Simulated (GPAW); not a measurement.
```
W2CS2 MXene monolayer: work function by functional and basis
1.0
     3.27088    0.00000    0.00000
    -1.63544    2.83266    0.00000
     0.00000    0.00000   19.36640
S W C
2 2 1
Direct
  0.33333 0.66667 0.36145
  0.66667 0.33333 0.63855
  0.66667 0.33333 0.44494
  0.33333 0.66667 0.55506
  0.00000 0.00000 0.50000
# method: GPAW, PAW setups; slab in vacuum (and 2 further levels or steps)
# program: GPAW 26.7.0
# settings of one run: mode pw, cutoff 500 eV, PBE, k mesh (12, 12), fermi-dirac smearing, smearing width 0.05 eV, nbands 160, dipole on, probe 4.8 Å, vac 7 Å
# cost: 10 runs, 19 min in all on 1 thread of AMD EPYC 9R14 (Zen 4), shared host (the runs of this entry)
# notes: The layer’s cell and atoms come from the relaxation; spin-orbit coupling and temperature are left out.
# work function, upper and lower face: 5.089 and 5.078 eV
# dipole along the normal: -5.0e-4 e Å
```

[Logs are printed without paths, hosts, clocks, repeated set-up lines and the standing remarks that a program may print on its own settings, such as how far it seeks lower states.]

[Hosts, paths, dates, database ids (printed as entryN), source tags and the programs' standing remarks are cut or masked in the printed files.]
